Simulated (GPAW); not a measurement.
# V K-edge XANES of VPt (P4/mmm)

What does one-electron theory with a core hole give for the V K edge of VPt (P4/mmm)?

Program: GPAW 26.7.0. Level of theory: X-ray absorption from dipole matrix elements to empty bands, plane-wave PAW LDA, without spin-orbit coupling. Results are calculated unless marked as measured.

This is a report of a sequence of runs, with most program output left out.

**1. Starting point**

It takes space group P4/mmm (No. 123, tetragonal). Conventional cell: a = 2.694 Å, b = 2.694 Å, c = 3.880 Å, α = 90.00°, β = 90.00°, γ = 90.00°. Pt has 4 Pt at 2.69 Å and 8 V at 2.72 Å nearest. V has 4 V at 2.69 Å and 8 Pt at 2.72 Å nearest. Farther neighbours are not listed.

Coordinates:

```
Pt V
1.0
     2.69408    0.00000    0.00000
     0.00000    2.69408    0.00000
     0.00000    0.00000    3.88000
Pt V
1 1
Direct
  0.00000 0.00000 0.00000
  0.50000 0.50000 0.50000
```

**2. The field without a hole**

A plain self-consistent run shows whether there is a gap and which moments survive; both decide the set-up of the core-hole run.

scf.py

```python
import numpy as np
from ase import Atoms
from ase.parallel import parprint, paropen
from gpaw import GPAW, PW, FermiDirac, Mixer, MixerDif, setup_paths
from gpaw.test import gen
setup_paths.insert(0, '.')
gen('V', name='nch1s', xcname='LDA', corehole=(1, 0, 0), write_xml=True)
from gpaw.mpi import world
world.barrier()

atoms = Atoms('PtV',
    cell=[[2.69407684, 0, 0],
     [0, 2.69407684, 0],
     [0, 0, 3.88]],
    scaled_positions=[[0, 0, 0],
     [0.5, 0.5, 0.5]],
    magmoms=[0.0, 2.0],
    pbc=True)
atoms.calc = calc = GPAW(legacy_gpaw=True, mode=PW(430), xc='LDA', setups={1: 'nch1s'},
    kpts={'size': (9, 9, 6), 'gamma': True}, occupations=FermiDirac(0.05),
    charge=0, mixer=MixerDif(0.05, 8, 50), maxiter=150,
    convergence={'density': 0.0001}, txt='scf.txt')
energy = atoms.get_potential_energy() + calc.get_reference_energy()
ef = calc.get_fermi_level()
out = dict(energy=energy, fermi=ef, forces=atoms.get_forces().tolist(), magmoms=atoms.get_magnetic_moments().tolist())
parprint(f'all-electron energy {energy:.4f} eV, Fermi level {ef:.4f} eV')
ev = np.array([[calc.get_eigenvalues(k, s) for k in range(len(calc.get_ibz_k_points()))] for s in range(calc.get_number_of_spins())])
out['homo'], out['lumo'], out['counts'] = ev[ev < ef].max(), ev[ev > ef].min(), sorted(set((ev < ef).sum((0, 2)).tolist()))
out['filled'] = (ev[:, 0] < ef).sum(1).tolist()
import json
with paropen('out.json', 'w') as f:
    json.dump(out, f)
```

Run with:

```console
OMP_NUM_THREADS=1 mpirun -n 4 gpaw python scf.py
```

The job ended after 22 s (4 MPI ranks of Arm Neoverse N1, shared host; peak memory 0.21 GiB; 86 s of CPU time).

The mesh shows no gap, so the system is treated as a metal and the core electron is put at the Fermi level (neutral cell).

**3. Spectrum without a core hole, V atom 2**

Without a hole the spectrum is the empty density of states of the right symmetry on the absorber, weighted by matrix elements. It needs only the small cell and serves as the baseline. The data set with a hole of occupation 0 only carries the core orbital.

The absorber has 4 V at 2.69 Å and 8 Pt at 2.72 Å (cuboctahedral, site symmetry 4/mmm).

xas.py

```python
import numpy as np
from ase import Atoms
from ase.parallel import parprint, paropen
from gpaw import GPAW, PW, FermiDirac, Mixer, MixerDif, setup_paths
from gpaw.test import gen
setup_paths.insert(0, '.')
gen('V', name='nch1s', xcname='LDA', corehole=(1, 0, 0), write_xml=True)
from gpaw.mpi import world
world.barrier()

atoms = Atoms('PtV',
    cell=[[2.69407684, 0, 0],
     [0, 2.69407684, 0],
     [0, 0, 3.88]],
    scaled_positions=[[0, 0, 0],
     [0.5, 0.5, 0.5]],
    magmoms=[0.0, 2.0],
    pbc=True)
atoms.calc = calc = GPAW(legacy_gpaw=True, mode=PW(430), xc='LDA', setups={1: 'nch1s'},
    kpts={'size': (12, 12, 9), 'gamma': True}, occupations=FermiDirac(0.1),
    charge=0, mixer=MixerDif(0.05, 8, 50), maxiter=150,
    convergence={'density': 0.0001}, txt='scf.txt')
energy = atoms.get_potential_energy() + calc.get_reference_energy()
ef = calc.get_fermi_level()
out = dict(energy=energy, fermi=ef, forces=atoms.get_forces().tolist(), magmoms=atoms.get_magnetic_moments().tolist())
parprint(f'all-electron energy {energy:.4f} eV, Fermi level {ef:.4f} eV')
ev = np.array([[calc.get_eigenvalues(k, s) for k in range(len(calc.get_ibz_k_points()))] for s in range(calc.get_number_of_spins())])
out['homo'], out['lumo'], out['counts'] = ev[ev < ef].max(), ev[ev > ef].min(), sorted(set((ev < ef).sum((0, 2)).tolist()))
out['filled'] = (ev[:, 0] < ef).sum(1).tolist()

from ase.units import Ha
from gpaw.xas import dipole_matrix_elements
nb = int(calc.get_number_of_electrons() / 2) + 30
top = nb
nscf = calc.fixed_density(kpts={'size': (8, 8, 5), 'gamma': True},
    convergence={'eigenstates': 1.0}, txt='nscf.txt')
nscf.diagonalize_full_hamiltonian(nbands=nb)
cell = atoms.cell.array
ops = [cell.T @ U.T @ np.linalg.inv(cell.T) for U in nscf.wfs.kd.symmetry.op_scc]
E = np.arange(-25, 34, 0.1)
fwhm = np.interp(E, [4, 25], [1.01, 3.5])
Y, X, zero, highest = 0, 0, 1e9, 1e9
for spin in range(nscf.get_number_of_spins()):
    wfs = nscf.wfs
    A = dipole_matrix_elements(wfs.setups[1])
    eps = np.zeros((wfs.kd.nibzkpts, nb))
    d = np.zeros((3, A.shape[1], wfs.kd.nibzkpts, nb), complex)
    for kpt in wfs.kpt_u:
        if kpt.s == spin and 1 in kpt.P_ani:
            eps[kpt.k] = kpt.eps_n * Ha
            d[:, :, kpt.k] = (kpt.weight * wfs.nspins / 2) ** 0.5 * np.inner(A, kpt.P_ani[1])
    world.sum(eps)
    world.sum(d)
    T = np.einsum('amkn,bmkn->abkn', d, d.conj()).real
    T = sum(np.einsum('ai,ijkn,bj->abkn', R, T, R) for R in ops) / len(ops)
    empty = eps > ef
    zero, highest = min(zero, eps[empty].min()), min(highest, eps[:, top - 1].min())
    lines = [(eps, T, empty)] if spin == 0 else lines + [(eps, T, empty)]
for eps, T, empty in lines:
    f = np.einsum('aakn->akn', T).reshape(3, -1)
    x = eps.ravel() - zero
    w = np.interp(x, E, fwhm) / 2.35482
    g = np.exp(-0.5 * ((E[:, None] - x) / w) ** 2) / (w * (2 * np.pi) ** 0.5)
    Y = Y + (f * empty.ravel()) @ g.T
    X = X + (f * ~empty.ravel()) @ g.T
out.update(E=E.round(2).tolist(), xas=Y.tolist(), xes=X.tolist(), zero=zero, valid=highest - zero, nk=len(eps), nb=nb)
for i in range(0, len(E), 10):
    parprint(f'{E[i]:7.2f}', *(f'{v:10.3e}' for v in Y[:, i]))
import json
with paropen('out.json', 'w') as f:
    json.dump(out, f)
```

Run with:

```console
OMP_NUM_THREADS=1 mpirun -n 4 gpaw python xas.py
```

Run time: 71 s. Hardware: 4 MPI ranks; peak memory 0.28 GiB; 4.7 min of CPU time.

The V K spectrum, V atom 2, no core hole (energy from the lowest empty level; intensity scaled to a mean of 1 over the first 20 eV; polarised curves are means over the symmetry-equivalent atoms):

| E (eV) | isotropic | ε ⊥ c | ε ∥ c |
| --- | --- | --- | --- |
| -2.0 | 0.00 | 0.00 | 0.00 |
| -1.5 | 0.00 | 0.00 | 0.00 |
| -1.0 | 0.00 | 0.00 | 0.00 |
| -0.5 | 0.03 | 0.04 | 0.02 |
| 0.0 | 0.18 | 0.21 | 0.13 |
| 0.5 | 0.40 | 0.47 | 0.26 |
| 1.0 | 0.50 | 0.62 | 0.26 |
| 1.5 | 0.52 | 0.65 | 0.25 |
| 2.0 | 0.53 | 0.65 | 0.30 |
| 2.5 | 0.56 | 0.66 | 0.38 |
| 3.0 | 0.54 | 0.56 | 0.49 |
| 3.5 | 0.46 | 0.44 | 0.50 |
| 4.0 | 0.46 | 0.42 | 0.53 |
| 4.5 | 0.65 | 0.63 | 0.71 |
| 5.0 | 0.73 | 0.70 | 0.81 |
| 5.5 | 0.58 | 0.58 | 0.59 |
| 6.0 | 0.52 | 0.59 | 0.38 |
| 6.5 | 0.56 | 0.63 | 0.43 |
| 7.0 | 0.56 | 0.56 | 0.56 |
| 7.5 | 0.55 | 0.55 | 0.56 |
| 8.0 | 0.57 | 0.64 | 0.44 |
| 8.5 | 0.61 | 0.73 | 0.39 |
| 9.0 | 0.67 | 0.77 | 0.47 |
| 9.5 | 0.78 | 0.82 | 0.72 |
| 10.0 | 0.96 | 0.92 | 1.03 |
| 10.5 | 1.11 | 1.06 | 1.20 |
| 11.0 | 1.19 | 1.19 | 1.19 |
| 11.5 | 1.28 | 1.33 | 1.18 |
| 12.0 | 1.45 | 1.50 | 1.34 |
| 12.5 | 1.65 | 1.65 | 1.64 |
| 13.0 | 1.81 | 1.76 | 1.93 |
| 13.5 | 1.92 | 1.81 | 2.13 |
| 14.0 | 1.93 | 1.80 | 2.19 |
| 14.5 | 1.87 | 1.73 | 2.14 |
| 15.0 | 1.75 | 1.61 | 2.04 |
| 15.5 | 1.61 | 1.47 | 1.88 |
| 16.0 | 1.45 | 1.32 | 1.69 |
| 16.5 | 1.29 | 1.18 | 1.49 |
| 17.0 | 1.15 | 1.05 | 1.34 |
| 17.5 | 1.08 | 0.98 | 1.27 |
| 18.0 | 1.08 | 0.98 | 1.28 |
| 18.5 | 1.16 | 1.06 | 1.34 |
| 19.0 | 1.27 | 1.19 | 1.42 |
| 19.5 | 1.37 | 1.32 | 1.48 |
| 20.0 | 1.44 | 1.42 | 1.49 |
| 20.5 | 1.46 | 1.47 | 1.44 |
| 21.0 | 1.43 | 1.47 | 1.36 |
| 21.5 | 1.36 | 1.41 | 1.25 |
| 22.0 | 1.26 | 1.32 | 1.15 |
| 22.5 | 1.16 | 1.21 | 1.06 |
| 23.0 | 1.07 | 1.11 | 0.98 |
| 23.5 | 1.00 | 1.03 | 0.93 |
| 24.0 | 0.95 | 0.98 | 0.88 |
| 24.5 | 0.92 | 0.96 | 0.85 |
| 25.0 | 0.91 | 0.95 | 0.83 |
| 25.5 | 0.91 | 0.96 | 0.82 |
| 26.0 | 0.92 | 0.96 | 0.82 |
| 26.5 | 0.92 | 0.97 | 0.82 |
| 27.0 | 0.92 | 0.97 | 0.83 |
| 27.5 | 0.92 | 0.96 | 0.84 |
| 28.0 | 0.91 | 0.95 | 0.84 |
| 28.5 | 0.90 | 0.93 | 0.84 |
| 29.0 | 0.89 | 0.92 | 0.83 |
| 29.5 | 0.88 | 0.92 | 0.82 |
| 30.0 | 0.88 | 0.91 | 0.81 |
| 30.5 | 0.87 | 0.90 | 0.80 |
| 31.0 | 0.85 | 0.89 | 0.78 |
| 31.5 | 0.83 | 0.86 | 0.77 |
| 32.0 | 0.80 | 0.82 | 0.74 |

Main maxima below 30 eV (height): 2.6 eV (0.57), 4.9 eV (0.74), 13.8 eV (1.93) and 20.4 eV (1.46). A K edge sees empty p states. The weak features of the first eV are p character mixed into the empty d bands; the main 4p edge lies above them.

The same matrix elements for filled bands give the V K emission of V atom 2 (ground-state approximation; energy from the lowest empty level, largest value 1):

| E (eV) | emission |
| --- | --- |
| -24.00 | 0.00 |
| -23.25 | 0.00 |
| -22.50 | 0.00 |
| -21.75 | 0.00 |
| -21.00 | 0.00 |
| -20.25 | 0.00 |
| -19.50 | 0.00 |
| -18.75 | 0.00 |
| -18.00 | 0.00 |
| -17.25 | 0.00 |
| -16.50 | 0.00 |
| -15.75 | 0.00 |
| -15.00 | 0.00 |
| -14.25 | 0.00 |
| -13.50 | 0.00 |
| -12.75 | 0.00 |
| -12.00 | 0.00 |
| -11.25 | 0.00 |
| -10.50 | 0.00 |
| -9.75 | 0.00 |
| -9.00 | 0.02 |
| -8.25 | 0.09 |
| -7.50 | 0.20 |
| -6.75 | 0.31 |
| -6.00 | 0.51 |
| -5.25 | 0.93 |
| -4.50 | 0.93 |
| -3.75 | 0.65 |
| -3.00 | 0.42 |
| -2.25 | 0.43 |
| -1.50 | 0.62 |
| -0.75 | 0.71 |
| 0.00 | 0.28 |
| 0.75 | 0.02 |
| 1.50 | 0.00 |
| 2.25 | 0.00 |
| 3.00 | 0.00 |

Emission maxima: -5.0 eV (1.00) and -1.0 eV (0.73).

**4. Reference energy of the supercell**

The photon energy needs a difference of total energies, so the cell and mesh of the coming hole run are first run without a hole.

Edit scf.py of step 2 so:

```diff
@@ -10,12 +10,26 @@
 
-atoms = Atoms('PtV',
-    cell=[[2.69407684, 0, 0],
-     [0, 2.69407684, 0],
-     [0, 0, 3.88]],
+atoms = Atoms('Pt8V8',
+    cell=[[5.38815367, 0, 3.88],
+     [0, 5.38815367, 3.88],
+     [-5.38815367, 0, 3.88]],
     scaled_positions=[[0, 0, 0],
-     [0.5, 0.5, 0.5]],
-    magmoms=[0.0, 2.0],
+     [0.5, 0, 0.5],
+     [0.25, 0, 0.75],
+     [0.25, 0.5, 0.25],
+     [0.75, 0, 0.25],
+     [0, 0.5, 0.5],
+     [0.75, 0.5, 0.75],
+     [0.5, 0.5, 0],
+     [0.25, 0.25, 0],
+     [0.75, 0.25, 0.5],
+     [0.5, 0.25, 0.75],
+     [0.5, 0.75, 0.25],
+     [0, 0.25, 0.25],
+     [0.25, 0.75, 0.5],
+     [0, 0.75, 0.75],
+     [0.75, 0.75, 0]],
+    magmoms=[0.0, 0.0, 0.0, 0.0, 0.0, 0.0, 0.0, 0.0, 2.0, 2.0, 2.0, 2.0, 2.0, 2.0, 2.0, 2.0],
     pbc=True)
-atoms.calc = calc = GPAW(legacy_gpaw=True, mode=PW(430), xc='LDA', setups={1: 'nch1s'},
-    kpts={'size': (9, 9, 6), 'gamma': True}, occupations=FermiDirac(0.05),
+atoms.calc = calc = GPAW(legacy_gpaw=True, mode=PW(430), xc='LDA', setups={8: 'nch1s'},
+    kpts={'size': (4, 4, 4), 'gamma': True}, occupations=FermiDirac(0.1),
     charge=0, mixer=MixerDif(0.05, 8, 50), maxiter=150,
```

Run with:

```console
OMP_NUM_THREADS=1 mpirun -n 4 gpaw python scf.py
```

The job ended after 12 min (4 MPI ranks; peak memory 0.82 GiB).

Reference energy: -4207063.034 eV with the cores included.

**5. Spectrum with XCH, V atom 2**

The holes are 6.6 Å apart. In GPAW the data set carries the hole's charge, so charge=0 means a charged cell and charge=-1 a neutral one. The excited electron is kept in the cell, where it fills the lowest empty states and screens the hole. After the field has converged, empty bands are computed with the density fixed and the dipole matrix elements are summed.

Edit xas.py of step 3 so:

```diff
@@ -6,3 +6,3 @@
 setup_paths.insert(0, '.')
-gen('V', name='nch1s', xcname='LDA', corehole=(1, 0, 0), write_xml=True)
+gen('V', name='fch1s', xcname='LDA', corehole=(1, 0, 1), write_xml=True)
 from gpaw.mpi import world
@@ -10,13 +10,27 @@
 
-atoms = Atoms('PtV',
-    cell=[[2.69407684, 0, 0],
-     [0, 2.69407684, 0],
-     [0, 0, 3.88]],
+atoms = Atoms('Pt8V8',
+    cell=[[5.38815367, 0, 3.88],
+     [0, 5.38815367, 3.88],
+     [-5.38815367, 0, 3.88]],
     scaled_positions=[[0, 0, 0],
-     [0.5, 0.5, 0.5]],
-    magmoms=[0.0, 2.0],
+     [0.5, 0, 0.5],
+     [0.25, 0, 0.75],
+     [0.25, 0.5, 0.25],
+     [0.75, 0, 0.25],
+     [0, 0.5, 0.5],
+     [0.75, 0.5, 0.75],
+     [0.5, 0.5, 0],
+     [0.25, 0.25, 0],
+     [0.75, 0.25, 0.5],
+     [0.5, 0.25, 0.75],
+     [0.5, 0.75, 0.25],
+     [0, 0.25, 0.25],
+     [0.25, 0.75, 0.5],
+     [0, 0.75, 0.75],
+     [0.75, 0.75, 0]],
+    magmoms=[0.0, 0.0, 0.0, 0.0, 0.0, 0.0, 0.0, 0.0, 2.0, 2.0, 2.0, 2.0, 2.0, 2.0, 2.0, 2.0],
     pbc=True)
-atoms.calc = calc = GPAW(legacy_gpaw=True, mode=PW(430), xc='LDA', setups={1: 'nch1s'},
-    kpts={'size': (12, 12, 9), 'gamma': True}, occupations=FermiDirac(0.1),
-    charge=0, mixer=MixerDif(0.05, 8, 50), maxiter=150,
+atoms.calc = calc = GPAW(legacy_gpaw=True, mode=PW(430), xc='LDA', setups={8: 'fch1s'},
+    kpts={'size': (4, 4, 4), 'gamma': True}, occupations=FermiDirac(0.1),
+    charge=-1, mixer=MixerDif(0.05, 8, 50), maxiter=150,
     convergence={'density': 0.0001}, txt='scf.txt')
@@ -32,10 +46,9 @@
 from gpaw.xas import dipole_matrix_elements
-nb = int(calc.get_number_of_electrons() / 2) + 30
-top = nb
-nscf = calc.fixed_density(kpts={'size': (8, 8, 5), 'gamma': True},
-    convergence={'eigenstates': 1.0}, txt='nscf.txt')
-nscf.diagonalize_full_hamiltonian(nbands=nb)
+nb = int(calc.get_number_of_electrons() / 2) + 217
+top, nb = nb, nb + 8 + nb // 12
+nscf = calc.fixed_density(kpts={'size': (4, 4, 4), 'gamma': True}, nbands=nb,
+    convergence={'bands': top, 'eigenstates': 1e-5}, maxiter=60, txt='nscf.txt')
 cell = atoms.cell.array
 ops = [cell.T @ U.T @ np.linalg.inv(cell.T) for U in nscf.wfs.kd.symmetry.op_scc]
-E = np.arange(-25, 34, 0.1)
+E = np.arange(-6, 34, 0.1)
 fwhm = np.interp(E, [4, 25], [1.01, 3.5])
@@ -44,3 +57,3 @@
     wfs = nscf.wfs
-    A = dipole_matrix_elements(wfs.setups[1])
+    A = dipole_matrix_elements(wfs.setups[8])
     eps = np.zeros((wfs.kd.nibzkpts, nb))
@@ -48,5 +61,5 @@
     for kpt in wfs.kpt_u:
-        if kpt.s == spin and 1 in kpt.P_ani:
+        if kpt.s == spin and 8 in kpt.P_ani:
             eps[kpt.k] = kpt.eps_n * Ha
-            d[:, :, kpt.k] = (kpt.weight * wfs.nspins / 2) ** 0.5 * np.inner(A, kpt.P_ani[1])
+            d[:, :, kpt.k] = (kpt.weight * wfs.nspins / 2) ** 0.5 * np.inner(A, kpt.P_ani[8])
     world.sum(eps)
```

Run with:

```console
OMP_NUM_THREADS=1 mpirun -n 4 gpaw python xas.py
```

Elapsed: 45 min, on 4 MPI ranks; peak memory 1.4 GiB; 3 h of CPU time.

The V K spectrum, V atom 2, excited-electron core hole (neutral cell) (energy from the lowest empty level; intensity scaled to a mean of 1 over the first 20 eV; polarised curves are means over the symmetry-equivalent atoms):

| E (eV) | isotropic | ε ⊥ c | ε ∥ c |
| --- | --- | --- | --- |
| -2.0 | 0.00 | 0.00 | 0.00 |
| -1.5 | 0.00 | 0.00 | 0.00 |
| -1.0 | 0.00 | 0.01 | 0.00 |
| -0.5 | 0.05 | 0.06 | 0.03 |
| 0.0 | 0.22 | 0.25 | 0.14 |
| 0.5 | 0.41 | 0.48 | 0.27 |
| 1.0 | 0.48 | 0.59 | 0.27 |
| 1.5 | 0.49 | 0.60 | 0.26 |
| 2.0 | 0.52 | 0.64 | 0.28 |
| 2.5 | 0.54 | 0.62 | 0.38 |
| 3.0 | 0.48 | 0.48 | 0.49 |
| 3.5 | 0.40 | 0.37 | 0.45 |
| 4.0 | 0.57 | 0.54 | 0.63 |
| 4.5 | 0.73 | 0.71 | 0.79 |
| 5.0 | 0.65 | 0.65 | 0.64 |
| 5.5 | 0.51 | 0.54 | 0.45 |
| 6.0 | 0.50 | 0.53 | 0.44 |
| 6.5 | 0.53 | 0.55 | 0.51 |
| 7.0 | 0.60 | 0.61 | 0.56 |
| 7.5 | 0.63 | 0.69 | 0.51 |
| 8.0 | 0.59 | 0.66 | 0.44 |
| 8.5 | 0.62 | 0.69 | 0.49 |
| 9.0 | 0.75 | 0.81 | 0.63 |
| 9.5 | 0.88 | 0.93 | 0.79 |
| 10.0 | 0.97 | 1.00 | 0.93 |
| 10.5 | 1.07 | 1.07 | 1.08 |
| 11.0 | 1.24 | 1.21 | 1.31 |
| 11.5 | 1.47 | 1.43 | 1.55 |
| 12.0 | 1.67 | 1.65 | 1.71 |
| 12.5 | 1.78 | 1.78 | 1.78 |
| 13.0 | 1.83 | 1.80 | 1.88 |
| 13.5 | 1.87 | 1.78 | 2.04 |
| 14.0 | 1.87 | 1.73 | 2.15 |
| 14.5 | 1.81 | 1.65 | 2.14 |
| 15.0 | 1.70 | 1.54 | 2.02 |
| 15.5 | 1.54 | 1.39 | 1.84 |
| 16.0 | 1.36 | 1.23 | 1.61 |
| 16.5 | 1.20 | 1.09 | 1.40 |
| 17.0 | 1.08 | 0.99 | 1.26 |
| 17.5 | 1.04 | 0.96 | 1.20 |
| 18.0 | 1.06 | 0.98 | 1.21 |
| 18.5 | 1.12 | 1.06 | 1.25 |
| 19.0 | 1.23 | 1.18 | 1.32 |
| 19.5 | 1.33 | 1.31 | 1.38 |
| 20.0 | 1.41 | 1.41 | 1.41 |
| 20.5 | 1.43 | 1.46 | 1.38 |
| 21.0 | 1.39 | 1.43 | 1.31 |
| 21.5 | 1.29 | 1.33 | 1.19 |
| 22.0 | 1.16 | 1.21 | 1.07 |
| 22.5 | 1.05 | 1.09 | 0.97 |
| 23.0 | 0.96 | 1.00 | 0.88 |
| 23.5 | 0.90 | 0.94 | 0.81 |
| 24.0 | 0.87 | 0.91 | 0.78 |
| 24.5 | 0.86 | 0.90 | 0.77 |
| 25.0 | 0.87 | 0.92 | 0.77 |
| 25.5 | 0.88 | 0.93 | 0.78 |
| 26.0 | 0.89 | 0.94 | 0.79 |
| 26.5 | 0.89 | 0.94 | 0.80 |
| 27.0 | 0.89 | 0.93 | 0.80 |
| 27.5 | 0.88 | 0.91 | 0.80 |
| 28.0 | 0.87 | 0.90 | 0.81 |
| 28.5 | 0.86 | 0.88 | 0.81 |
| 29.0 | 0.85 | 0.87 | 0.80 |
| 29.5 | 0.84 | 0.87 | 0.79 |
| 30.0 | 0.84 | 0.87 | 0.77 |
| 30.5 | 0.83 | 0.86 | 0.75 |
| 31.0 | 0.81 | 0.85 | 0.74 |
| 31.5 | 0.80 | 0.83 | 0.72 |
| 32.0 | 0.78 | 0.81 | 0.71 |

Main maxima below 30 eV (height): 2.5 eV (0.54), 4.5 eV (0.73), 7.4 eV (0.63), 13.8 eV (1.87) and 20.4 eV (1.43). 

The total-energy difference is 5446.46 eV.

(Part 1 of 2 ends here.)

[Logs are printed without paths, hosts, clocks, repeated set-up lines and the standing remarks that a program may print on its own settings, such as how far it seeks lower states.]

[Hosts, paths, dates, database ids (printed as entryN), source tags and the programs' standing remarks are cut or masked in the printed files.]

[Lists of maxima count a maximum above −3 eV only where it reaches 4 % of the highest in the window and stands out from its surroundings by 2 % of it (1.5 % where it reaches 55 %); shoulders and weaker maxima are passed over, and of the rest the first, up to two pre-edge ones and the few strongest are named.]
